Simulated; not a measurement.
# Minibands of ZnS/BeTe superlattices, part 2 of 5

Aim: gap, minibands and decay constants of ZnS/BeTe superlattices of several periods. The crystals are ZnS zinc blende(111) and BeTe zinc blende(111), on a common net of side 4.002 Å (+3.9 % and +0.0 % against typed lattice constants near PBE's). Layer spacings come from each crystal relaxed along the normal on that net, and the joins take bond lengths estimated from both crystals. The stacks are then relaxed. The first steps treat the bulk crystals alone. r2SCAN has lattice constants of its own, so the true strain differs.

r2SCAN DFT, plane waves, PAW files (the session's first sound run).

So far, gap on path (eV): step 3 (band edges, strain 0.0385, crystal ZnS zinc blende(111)) 2.11.

## (4) Relaxing along the normal, strain -0.0001, crystal BeTe zinc blende(111)

System of this step: BeTe. It takes space group F-43m (No. 216, cubic). Conventional cell: a = 5.660 Å, b = 5.660 Å, c = 5.660 Å, α = 90.00°, β = 90.00°, γ = 90.00°. Nearest to Be lie 4 Te at 2.45 Å. Nearest to Te lie 4 Be at 2.45 Å. Farther neighbours and most contacts between anions are not listed.

The crystal is held to the common net and relaxed along the normal.

input.yaml

```yaml
crystal:
  lattice:
    - [4.002, 0.0, 0.0]
    - [-2.001, 3.4658336659, 0.0]
    - [0.0, 0.0, 9.803792305]
  atoms:
    - { symbol: Be, position: [0.0, 0.0, 0.0] }
    - { symbol: Te, position: [0.0, 0.0, 0.25] }
    - { symbol: Be, position: [0.3333333333, 0.6666666667, 0.3333333333] }
    - { symbol: Te, position: [0.3333333333, 0.6666666667, 0.5833333333] }
    - { symbol: Be, position: [0.6666666667, 0.3333333333, 0.6666666667] }
    - { symbol: Te, position: [0.6666666667, 0.3333333333, 0.9166666667] }
kpoints:
  mp_grid: { grid: [8, 8, 4] }
scf:
  occupations: { method: fixed }
  max_iter: 120
hamiltonian:
  xc: r2scan
output: {}
relax:
  f_tol: 0.01
  max_steps: 40
  cell: { fix: [a, b, angles] }
```

Command:

```bash
$ dft run input.yaml --threads 4 --pin off --max-ram 10240MiB --backend cpu --events-out ev --progress --plain --runs-dir out
```

Numbers of over 12 decimals in the logs are rounded to 6 here.

Output:

```text
[...]
Crystal: 6 atoms, lattice volume = 135.981 Å³
Basis set: ecut = 500 eV, 3437 PW (Γ), exchange–correlation on 120×120×288 points (64 copies of the dense FFT grid, shifted against one another)
Bands: 33, of which v1, the nominal top of the filled ones, is band 27 counted from 1 (26 counted from 0)
Symmetry: 18 space group operations
[...]
k-points: 35 of 256 (time reversal used)
[...]
SCF iter   1: F=—  HF=-21267.173159 eV  |F-HF|=—  |Δ(HF+E_count)|=         —  Δρ=3.67e-3  dr2=2.95e-2  dr2_τ=4.88e-2  ethr=1.77e-3  ⟨swp⟩=5.6  Hψ=4590  notcnv=0  defer=106
[...]
SCF iter   7: F=-21267.268915 eV  HF=-21267.268915 eV  |F-HF|=2.18e-9  |Δ(HF+E_count)|=   1.19e-7  Δρ=1.54e-6  dr2=4.59e-9  dr2_τ=7.16e-11  ethr=1.85e-10  ⟨swp⟩=5.1  Hψ=3866  notcnv=0
SCF 1 converged in 7 iterations: F = -21267.268915 eV  dr2 = 4.59e-9
[...]
relax step   1: F+E_penalty+E_count = -21267.26891536 eV  Δ(F+E_penalty+E_count) = +0.000e0 eV  max|allowed force component| = 1.375e-4 eV/Å  Δτ_max = 0.0000 Å  P = -0.085 GPa  Ω = 135.981 Å³  fix = [a, b, alpha, beta, gamma]  reactions: a -0.079, b -0.079 GPa  (7 SCF iters, dr2 threshold 1.00e-7 eV, accepted)
Crystal: 6 atoms, lattice volume = 135.791 Å³
[...]
SCF iter   5: F=-21267.268936 eV  HF=-21267.268936 eV  |F-HF|=7.89e-10  |Δ(HF+E_count)|=   1.28e-8  Δρ=1.02e-6  dr2=1.42e-9  dr2_τ=7.84e-11  ethr=4.49e-11  ⟨swp⟩=4.8  Hψ=3624  notcnv=0
SCF 2 converged in 5 iterations: F = -21267.268936 eV  dr2 = 1.42e-9
relax step   2: F+E_penalty+E_count = -21267.26893591 eV  Δ(F+E_penalty+E_count) = -2.055e-5 eV  max|allowed force component| = 4.445e-3 eV/Å  Δτ_max = 0.0008 Å  P = -0.002 GPa  Ω = 135.791 Å³  energy of the carried Pulay correction = +1.595e-5 eV  fix = [a, b, alpha, beta, gamma]  reactions: a -0.039, b -0.039 GPa  (5 SCF iters, dr2 threshold 2.42e-8 eV, accepted)
Crystal: 6 atoms, lattice volume = 135.880 Å³
[...]
SCF iter   4: F=-21267.268955 eV  HF=-21267.268955 eV  |F-HF|=2.82e-9  |Δ(HF+E_count)|=   2.01e-8  Δρ=2.17e-6  dr2=6.60e-9  dr2_τ=2.73e-10  ethr=2.36e-11  ⟨swp⟩=5.0  Hψ=3925  notcnv=0
SCF 3 converged in 4 iterations: F = -21267.268955 eV  dr2 = 6.60e-9
relax step   3: F+E_penalty+E_count = -21267.26895528 eV  Δ(F+E_penalty+E_count) = -1.937e-5 eV  max|allowed force component| = 1.068e-3 eV/Å  Δτ_max = 0.0005 Å  P = -0.041 GPa  Ω = 135.880 Å³  energy of the carried Pulay correction = +8.491e-6 eV  fix = [a, b, alpha, beta, gamma]  reactions: a -0.059, b -0.059 GPa  (4 SCF iters, dr2 threshold 1.28e-8 eV, accepted)
[...]
SCF iter   1: F=—  HF=-21267.268951 eV  |F-HF|=—  |Δ(HF+E_count)|=         —  Δρ=2.21e-6  dr2=6.09e-9  dr2_τ=4.98e-10  ethr=4.92e-7  ⟨swp⟩=3.1  Hψ=7288  notcnv=0  defer=137
eigensolver tolerance schedule: the retry pair's looser diagonalisation over-reported the residual by 43616.02 of it (diagonalisation noise at an unbounded share of the residual, at the tolerance the schedule requests for it); recorded, not acted on — ethr = c·dr2/N_el stays at c = 1.0e-1
[...]
SCF iter   2: F=—  HF=-21267.268948 eV  |F-HF|=—  |Δ(HF+E_count)|=   2.36e-6  Δρ=1.37e-6  dr2=2.93e-9  dr2_τ=5.47e-11  ethr=1.13e-11  ⟨swp⟩=4.3  Hψ=2976  notcnv=0  defer=132
[...]
SCF iter   4: F=-21267.268948 eV  HF=-21267.268948 eV  |F-HF|=2.91e-11  |Δ(HF+E_count)|=  8.00e-11  Δρ=2.53e-7  dr2=5.37e-11  dr2_τ=4.81e-12  ethr=1.00e-12  ⟨swp⟩=5.0  Hψ=3916  notcnv=0
SCF 4 converged in 4 iterations: F = -21267.268948 eV  dr2 = 5.37e-11
relax step   4: F+E_penalty+E_count = -21267.26894815 eV  Δ(F+E_penalty+E_count) = +7.125e-6 eV  max|allowed force component| = 1.066e-3 eV/Å  Δτ_max = 0.0000 Å  P = -0.041 GPa  Ω = 135.880 Å³  fix = [a, b, alpha, beta, gamma]  reactions: a -0.059, b -0.059 GPa  stress off target by 4.66e-3 GPa on what of the cell is left free  SCF on the basis re-selected at this cell (its energy is not comparable with the rows above)  (4 SCF iters)
[...]
SCF converged after 4 iterations
Free energy (F): -21267.268948 eV
[...]
Internal energy: -21267.268948 eV  (E = F + TS)
E sigma→0 (E₀):  -21267.268948 eV
Fermi energy:    7.062275 eV
[...]
--- Forces (eV/Å), atoms counted from 1 ---
  atom   1  Be    -0.00000000     0.00000000     0.00106071
  atom   2  Te     0.00000000     0.00000000    -0.00107164
  atom   3  Be    -0.00000000     0.00000000     0.00106071
  atom   4  Te     0.00000000     0.00000000    -0.00107164
  atom   5  Be     0.00000000     0.00000000     0.00106071
  atom   6  Te     0.00000000     0.00000000    -0.00107164
  max |Σ_I F_I| component: 3.28e-5 eV/Å
--- Stress (GPa, compression-positive) ---
       -0.059420       0.000000      -0.000000
        0.000000      -0.059420       0.000000
       -0.000000       0.000000      -0.004658
  P = ⅓ Tr σ = -0.0412 GPa (-0.412 kbar)
--- Relaxed structure (3 steps of the walk, 3 accepted, 1 SCFs on fresh bases) ---
[...]
cell:  # Å, volume = 135.8797 Å³
    - [4.002000, 0, 0]
    - [-2.001000, 3.465834, 0]
    - [0, 0, 9.796471]
  atoms:
    - { symbol: Be, position: [0, 0, -3.470425288590187e-5] }
    - { symbol: Te, position: [0, 0, 0.250035] }
    - { symbol: Be, position: [0.333333, 0.666667, 0.333299] }
    - { symbol: Te, position: [0.333333, 0.666667, 0.583368] }
    - { symbol: Be, position: [0.666667, 0.333333, 0.666632] }
    - { symbol: Te, position: [0.666667, 0.333333, 0.916701] }
```

The job ended after 15 s (4 threads of Intel Xeon Platinum 8488C (Sapphire Rapids), shared host; peak memory 0.76 GiB).

Little changed from the start: no atom moved by 0.005 Å and no cell edge by 0.1 %.

Numbers from this step:

* free energy: -21267.2689 eV
* Fermi energy: 7.062 eV
* pressure: -0.04117 GPa

## (5) The bulk crystal and its band edges, strain -0.0001, crystal BeTe zinc blende(111)

The band edges of the next crystal.

input.yaml

```yaml
crystal:
  lattice:
    - [4.002, 0.0, 0.0]
    - [-2.001, 3.4658336659, 0.0]
    - [0.0, 0.0, 9.7964710474]
  atoms:
    - { symbol: Be, position: [0.0, 0.0, -3.47043e-05] }
    - { symbol: Te, position: [0.0, 0.0, 0.2500347043] }
    - { symbol: Be, position: [0.3333333333, 0.6666666667, 0.3332986291] }
    - { symbol: Te, position: [0.3333333333, 0.6666666667, 0.5833680376] }
    - { symbol: Be, position: [0.6666666667, 0.3333333333, 0.6666319624] }
    - { symbol: Te, position: [0.6666666667, 0.3333333333, 0.9167013709] }
kpoints:
  mp_grid: { grid: [8, 8, 4] }
  band_path: { path: [VBM, CBM], npoints: 24 }
scf:
  occupations: { method: fixed }
  max_iter: 120
hamiltonian:
  xc: r2scan
output:
  eigenvalues: true
checkpoint:
  write: BeTe.run
  compress: false
  write_wavefunctions: false
```

Output:

```text
[...]
Crystal: 6 atoms, lattice volume = 135.880 Å³
Basis set: ecut = 500 eV, 3437 PW (Γ), exchange–correlation on 120×120×288 points (64 copies of the dense FFT grid, shifted against one another)
Bands: 33, of which v1, the nominal top of the filled ones, is band 27 counted from 1 (26 counted from 0)
Symmetry: 18 space group operations
[...]
k-points: 35 of 256 (time reversal used)
[...]
SCF iter   1: F=—  HF=-21267.172873 eV  |F-HF|=—  |Δ(HF+E_count)|=         —  Δρ=3.66e-3  dr2=2.93e-2  dr2_τ=4.89e-2  ethr=1.77e-3  ⟨swp⟩=5.7  Hψ=4587  notcnv=0  defer=108
[...]
SCF iter   7: F=-21267.268948 eV  HF=-21267.268948 eV  |F-HF|=2.17e-9  |Δ(HF+E_count)|=   1.11e-7  Δρ=1.53e-6  dr2=4.56e-9  dr2_τ=8.21e-11  ethr=1.85e-10  ⟨swp⟩=11.2  Hψ=4890  notcnv=0
SCF 1 converged in 7 iterations: F = -21267.268948 eV  dr2 = 4.56e-9
[...]
SCF converged after 7 iterations
Free energy (F): -21267.268948 eV
[...]
Internal energy: -21267.268948 eV  (E = F + TS)
E sigma→0 (E₀):  -21267.268948 eV
Fermi energy:    7.062273 eV
[...]
--- Band table (eV; the first three rows and the last of 35) ---
  k-point 0: bands = [... 23 lower, 6.1282, 7.0560, 7.0560, 7.0623, 10.6829, 10.6829, 11.0971, 11.0971, ... 2 higher]
  k-point 1: bands = [... 23 lower, 6.3796, 6.3887, 6.9442, 6.9442, 10.5930, 10.8235, 11.1236, 11.2667, ... 2 higher]
  k-point 2: bands = [... 23 lower, 6.6787, 6.6787, 6.6787, 6.6787, 10.5624, 10.9901, 10.9901, 11.6532, ... 2 higher]
  k-point 34: bands = [... 23 lower, 4.1216, 4.3986, 4.3986, 5.1378, 11.7599, 11.7599, 11.7620, 11.8546, ... 2 higher]
```

Wall time 17 s (4 threads); peak memory 0.75 GiB.

Numbers from this step:

```
gap on the k-mesh   : 2.373 eV
gap on path         : 2.373 eV, by band count; negative where bands overlap
edge places on path : 0, 0.9064 1/A along the path
```

The electronic bands at the labelled points (eV, zero at the Fermi level (highest filled level under fixed occupations); v1 is the highest filled band, c1 the lowest empty one):

| point | v4 | v3 | v2 | v1 | c1 | c2 | c3 | c4 |
| --- | --- | --- | --- | --- | --- | --- | --- | --- |
| VBM | -0.93 | -0.01 | -0.01 | 0.00 | 3.62 | 3.62 | 4.03 | 4.03 |
| halfway | -2.08 | -1.22 | -0.96 | -0.73 | 3.24 | 4.02 | 4.19 | 4.63 |
| CBM | -2.32 | -2.32 | -1.65 | -1.65 | 2.37 | 3.01 | 3.84 | 3.84 |

The searched edges give 2.37 eV, as on the mesh.

## (6) Relaxation, stack ZnS 8 / BeTe 4, atomic layers of each crystal 8×4

System of this step: ZnS (8) / BeTe (4). The cell holds 12 atoms: 4 S, 4 Zn, 2 Te and 2 Be. Cell: a = 4.002 Å, b = 4.002 Å, c = 18.620 Å, α = 90.0°, β = 90.0°, γ = 120.0°. Regions: 0: ZnS, 8 atoms (4 S and 4 Zn); 1: BeTe, 4 atoms (2 Te and 2 Be). The structure's axis is c.

The stack is relaxed at a fixed cell, since the spacings at the joins were only estimated. The total length stays as laid.

input.yaml

```yaml
crystal:
  lattice:
    - [4.002, 0.0, 0.0]
    - [-2.001, 3.4658336659, 0.0]
    - [0.0, 0.0, 18.6202175733]
  atoms:
    - { symbol: S, position: [0.0, 0.0, 0.0] }
    - { symbol: Zn, position: [0.3333333333, 0.6666666667, 0.0366912094] }
    - { symbol: S, position: [0.3333333333, 0.6666666667, 0.1623133138] }
    - { symbol: Zn, position: [0.6666666667, 0.3333333333, 0.1990045232] }
    - { symbol: S, position: [0.6666666667, 0.3333333333, 0.3246266277] }
    - { symbol: Zn, position: [0.0, 0.0, 0.3613178371] }
    - { symbol: S, position: [0.0, 0.0, 0.4869399415] }
    - { symbol: Zn, position: [0.3333333333, 0.6666666667, 0.5236311509] }
    - { symbol: Te, position: [0.3333333333, 0.6666666667, 0.6680684706] }
    - { symbol: Be, position: [0.6666666667, 0.3333333333, 0.7118752965] }
    - { symbol: Te, position: [0.6666666667, 0.3333333333, 0.8434418429] }
    - { symbol: Be, position: [0.0, 0.0, 0.8872486688] }
kpoints:
  mp_grid: { grid: [8, 8, 2] }
scf:
  occupations: { method: fixed }
  max_iter: 120
hamiltonian:
  xc: r2scan
output:
  eigenvalues: false
  forces: true
relax:
  f_tol: 0.02
  max_steps: 40
```

Output:

```text
settings of this run that can trade accuracy for cost: output.eigenvalues: false. Do not mix this run's numbers with those of runs without the same settings; the input reference describes each key
[...]
Crystal: 12 atoms, lattice volume = 258.267 Å³
Basis set: ecut = 500 eV, 6613 PW (Γ), exchange–correlation on 120×120×576 points (64 copies of the dense FFT grid, shifted against one another)
Bands: 66, of which v1, the nominal top of the filled ones, is band 54 counted from 1 (53 counted from 0)
Symmetry: 6 space group operations
[...]
k-points: 20 of 128 (time reversal used)
[...]
SCF iter   1: F=—  HF=-31111.716286 eV  |F-HF|=—  |Δ(HF+E_count)|=         —  Δρ=1.23e-2  dr2=2.40e-1  dr2_τ=5.54e-2  ethr=1.77e-3  ⟨swp⟩=5.6  Hψ=4830  notcnv=0  defer=176
[...]
SCF iter   7: F=-31111.760974 eV  HF=-31111.760975 eV  |F-HF|=8.28e-7  |Δ(HF+E_count)|=   5.27e-6  Δρ=3.37e-5  dr2=2.31e-6  dr2_τ=4.14e-8  ethr=9.26e-9  ⟨swp⟩=5.0  Hψ=5115  notcnv=0
SCF 1 converged in 7 iterations: F = -31111.760974 eV  dr2 = 2.31e-6
[...]
relax step   1: F+E_penalty+E_count = -31111.76097438 eV  Δ(F+E_penalty+E_count) = +0.000e0 eV  max|allowed force component| = 1.942e-1 eV/Å  Δτ_max = 0.0000 Å  (7 SCF iters, dr2 threshold 1.00e-5 eV, accepted)
[...]
SCF iter   7: F=-31111.754928 eV  HF=-31111.754928 eV  |F-HF|=2.76e-8  |Δ(HF+E_count)|=   9.78e-7  Δρ=8.76e-6  dr2=2.91e-7  dr2_τ=4.31e-9  ethr=2.18e-9  ⟨swp⟩=4.5  Hψ=4498  notcnv=0
SCF 2 converged in 7 iterations: F = -31111.754928 eV  dr2 = 2.91e-7
relax step   2: F+E_penalty+E_count = -31111.75492792 eV  Δ(F+E_penalty+E_count) = +6.046e-3 eV  max|allowed force component| = 3.018e-1 eV/Å  Δτ_max = 0.0742 Å  (7 SCF iters, dr2 threshold 2.36e-6 eV, rejected (line search))
SCF iter   1: F=—  HF=-31111.750954 eV  |F-HF|=—  |Δ(HF+E_count)|=         —  Δρ=1.67e-3  dr2=5.60e-3  dr2_τ=2.96e-2  ethr=7.74e-5  ⟨swp⟩=6.3  Hψ=3136  notcnv=0  defer=161
[...]
SCF iter   8: F=-31111.768418 eV  HF=-31111.768418 eV  |F-HF|=3.06e-9  |Δ(HF+E_count)|=   2.17e-8  Δρ=1.61e-6  dr2=7.54e-9  dr2_τ=1.21e-10  ethr=9.26e-11  ⟨swp⟩=4.8  Hψ=4578  notcnv=0
SCF 3 converged in 8 iterations: F = -31111.768418 eV  dr2 = 7.54e-9
relax step   3: F+E_penalty+E_count = -31111.76841848 eV  Δ(F+E_penalty+E_count) = -7.444e-3 eV  max|allowed force component| = 4.000e-2 eV/Å  Δτ_max = 0.0310 Å  (8 SCF iters, accepted)
[...]
relax step   4: F+E_penalty+E_count = -31111.76844329 eV  Δ(F+E_penalty+E_count) = -2.481e-5 eV  max|allowed force component| = 3.134e-2 eV/Å  Δτ_max = 0.0052 Å  (6 SCF iters, accepted)
SCF iter   1: F=—  HF=-31111.768157 eV  |F-HF|=—  |Δ(HF+E_count)|=         —  Δρ=3.43e-4  dr2=2.74e-4  dr2_τ=4.18e-4  ethr=1.72e-6  ⟨swp⟩=4.2  Hψ=2651  notcnv=0  defer=160
[...]
SCF iter   6: F=-31111.768671 eV  HF=-31111.768671 eV  |F-HF|=8.52e-9  |Δ(HF+E_count)|=   6.51e-8  Δρ=2.35e-6  dr2=2.13e-8  dr2_τ=2.65e-10  ethr=9.26e-11  ⟨swp⟩=5.0  Hψ=5011  notcnv=0
SCF 5 converged in 6 iterations: F = -31111.768671 eV  dr2 = 2.13e-8
relax step   5: F+E_penalty+E_count = -31111.76867094 eV  Δ(F+E_penalty+E_count) = -2.277e-4 eV  max|allowed force component| = 9.287e-3 eV/Å  Δτ_max = 0.0040 Å  (6 SCF iters, accepted)
[...]
SCF iter   2: F=-31111.768671 eV  HF=-31111.768671 eV  |F-HF|=4.10e-9  |Δ(HF+E_count)|=   8.14e-9  Δρ=1.51e-6  dr2=8.85e-9  dr2_τ=1.06e-10  ethr=1.97e-11  ⟨swp⟩=3.0  Hψ=3372  notcnv=0
SCF 6 converged in 2 iterations: F = -31111.768671 eV  dr2 = 8.85e-9
SCF converged after 2 iterations
Free energy (F): -31111.768671 eV
[...]
Internal energy: -31111.768671 eV  (E = F + TS)
E sigma→0 (E₀):  -31111.768671 eV
Fermi energy:    6.143654 eV
[...]
--- Forces (eV/Å), atoms counted from 1 ---
  atom   1  S     -0.00000000    -0.00000000     0.00841122
  atom   2  Zn     0.00000000     0.00000000     0.00154479
  atom   3  S     -0.00000000    -0.00000000    -0.00340725
  atom   4  Zn     0.00000000     0.00000000     0.00118619
  atom   5  S     -0.00000000    -0.00000000    -0.00201790
  atom   6  Zn     0.00000000     0.00000000     0.00266220
  atom   7  S     -0.00000000    -0.00000000     0.00282684
  atom   8  Zn     0.00000000     0.00000000    -0.00474024
  atom   9  Te     0.00000000     0.00000000    -0.00080864
  atom  10  Be     0.00000000     0.00000000     0.00820549
  atom  11  Te     0.00000000     0.00000000    -0.00925751
  atom  12  Be     0.00000000     0.00000000    -0.00455115
  max |Σ_I F_I| component: 5.40e-5 eV/Å
--- Relaxed structure (5 steps of the walk, 4 accepted, 0 SCFs on fresh bases) ---
  F+E_penalty+E_count = -31111.76867094 eV   max|allowed force component| = 9.287e-3 eV/Å
  atoms:
    - { symbol: S, position: [-2.3434704523569803e-19, 0, -0.00030488] }
    - { symbol: Zn, position: [0.333333, 0.666667, 0.036985] }
    - { symbol: S, position: [0.333333, 0.666667, 0.162448] }
    - { symbol: Zn, position: [0.666667, 0.333333, 0.199562] }
    - { symbol: S, position: [0.666667, 0.333333, 0.324983] }
    - { symbol: Zn, position: [5.311643238651154e-19, 0, 0.362009] }
    - { symbol: S, position: [4.200112031264308e-19, 0, 0.487486] }
    - { symbol: Zn, position: [0.333333, 0.666667, 0.524970] }
    - { symbol: Te, position: [0.333333, 0.666667, 0.666951] }
    - { symbol: Be, position: [0.666667, 0.333333, 0.710558] }
    - { symbol: Te, position: [0.666667, 0.333333, 0.841937] }
    - { symbol: Be, position: [2.512563511840906e-19, 0, 0.887576] }
[...]
```

It took 43 s on 4 threads; peak memory 1.4 GiB.

Relaxation path:

| step | energy less that of the first step (eV) | largest force component (eV/Å) |
| --- | --- | --- |
| 1 | 0.0000 | 0.1942 |
| 2 | 0.0060 | 0.3018 |
| 3 | -0.0074 | 0.0400 |
| 4 | -0.0075 | 0.0313 |
| 5 | -0.0077 | 0.0093 |

Relaxation step 2 was tried and not accepted.

Forces are held to the 6 operations that the run works with; a distortion that breaks them can't arise in this run.

The atoms that moved most (Å):

| atom | dx | dy | dz | length |
| --- | --- | --- | --- | --- |
| Te11 | 0.000 | 0.000 | -0.028 | 0.028 |
| Zn8 | 0.000 | 0.000 | 0.025 | 0.025 |
| Be10 | 0.000 | 0.000 | -0.025 | 0.025 |
| Te9 | 0.000 | 0.000 | -0.021 | 0.021 |
| Zn6 | 0.000 | 0.000 | 0.013 | 0.013 |
| Zn4 | 0.000 | 0.000 | 0.010 | 0.010 |
| S7 | 0.000 | 0.000 | 0.010 | 0.010 |
| S5 | 0.000 | 0.000 | 0.007 | 0.007 |

The relaxed structure:

```cif
data_structure
_symmetry_space_group_name_H-M 'P 1'
_symmetry_Int_Tables_number 1
_cell_length_a 4.0020
_cell_length_b 4.0020
_cell_length_c 18.6202
_cell_angle_alpha 90.000
_cell_angle_beta 90.000
_cell_angle_gamma 120.000
_cell_volume 258.27
loop_
_atom_site_label
_atom_site_type_symbol
_atom_site_fract_x
_atom_site_fract_y
_atom_site_fract_z
_atom_site_occupancy
S1 S 0.00000 0.00000 0.99970 1
Zn2 Zn 0.33333 0.66667 0.03698 1
S3 S 0.33333 0.66667 0.16245 1
Zn4 Zn 0.66667 0.33333 0.19956 1
S5 S 0.66667 0.33333 0.32498 1
Zn6 Zn 0.00000 0.00000 0.36201 1
S7 S 0.00000 0.00000 0.48749 1
Zn8 Zn 0.33333 0.66667 0.52497 1
Te9 Te 0.33333 0.66667 0.66695 1
Be10 Be 0.66667 0.33333 0.71056 1
Te11 Te 0.66667 0.33333 0.84194 1
Be12 Be 0.00000 0.00000 0.88758 1
```

This step gave:

```yaml
free_energy: -31111.7687 eV
fermi_energy: 6.144 eV
```

The largest force component on a free atom ends at 0.0093 eV/Å.

(Part 2 of 5 ends here.)

[Logs are printed without paths, hosts, clocks, repeated set-up lines and the standing remarks that a program may print on its own settings, such as how far it seeks lower states.]

[Hosts, paths, dates, database ids (printed as entryN), source tags and the programs' standing remarks are cut or masked in the printed files.]
